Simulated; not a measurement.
Computed results, one entry a study.

## TiNbCN (TiN-NbC rocksalt ordered along 111): electron–phonon coupling and resistivity

It takes space group R3m (No. 160, trigonal). Conventional cell: a = 3.063 Å, b = 3.063 Å, c = 15.077 Å, α = 90.00°, β = 90.00°, γ = 120.00°. Nearest to Ti lie 3 C at 2.12 Å and 3 N at 2.17 Å. Nearest to Nb lie 3 C at 2.18 Å and 3 N at 2.21 Å. N has 3 Ti at 2.17 Å and 3 Nb at 2.21 Å nearest. Nearest to C lie 3 Ti at 2.12 Å and 3 Nb at 2.18 Å. Farther neighbours and most contacts between anions are not listed.

```
Ti Nb N C
1.0
     4.34532    2.17964    2.17964
     2.17964    4.34532    2.17964
     2.17964    2.17964    4.34532
Ti Nb N C
1 1 1 1
Direct
  0.00252 0.00252 0.00252
  0.49791 0.49791 0.49791
  0.25285 0.25285 0.25285
  0.74672 0.74672 0.74672
```

```
method                                          : DFT PBEsol, scalar-relativistic, plane waves, PAW
program                                         : unnamed code
settings of one run                             : cutoff 420 eV, 6×6×6 k-mesh, Methfessel-Paxton occupations, smearing width 0.2 eV, 12×12×12 scattering mesh, electron occupations off, 2×2×2 q-mesh
cost                                            : 6 runs, 40 min in all on 4 threads of Arm Neoverse V1, shared host (the runs of this entry)
notes                                           : The structure was built from a prototype and need not be the compound’s stable phase. The program’s warnings: phonon interpolation lacks quadrupole term. The structure is a hand-built model. By the run’s own test, which takes the component that moves most, the resistivity at 300 K moves by 10 % between its two finest scattering meshes, so it is not converged. In the run quoted no mode is imaginary at the wavevectors of the 2×2×2 mesh; wavevectors off that mesh are interpolated. Only scattering by harmonic phonons counts; impurities, grain boundaries and thermal expansion are left out. [rest of the remark cut]
run                                             : PBEsol, q 2×2×2, k 6×6×6, scattering 12×12×12
coupling constant λ                             : 0.544
log mean phonon energy ħω_log                   : 36.0 meV
states at the Fermi level                       : 0.659 states/eV/spin/cell
resistivity at 300 K, principal values          : 13.4, 13.4, 20.4 μΩ cm
Drude plasma energy                             : 6.43 eV
resistivity times mean free path                : 9.00 × 10⁻¹⁶ Ω m²
Hall coefficient at 300 K                       : -8.9 × 10⁻¹¹ m³/C
change between its two finest scattering meshes : λ 12 %, resistivity at 300 K 10 %
time of that run                                : 3.1 min
```

On the last rung that gave a resistivity at the base settings (q 2×2×2, k 6×6×6, scattering 12×12×12), TiNbCN (TiN-NbC rocksalt ordered along 111) has λ = 0.54 and a phonon-limited resistivity of 15.8 μΩ cm at 300 K. Twice the integral of α²F/ω over this curve gives λ = 0.54, half of it from below 33.2 meV.

[Logs are printed without paths, hosts, clocks, repeated set-up lines and the standing remarks that a program may print on its own settings, such as how far it seeks lower states.]

[Hosts, paths, dates, database ids (printed as entryN), source tags and the programs' standing remarks are cut or masked in the printed files.]
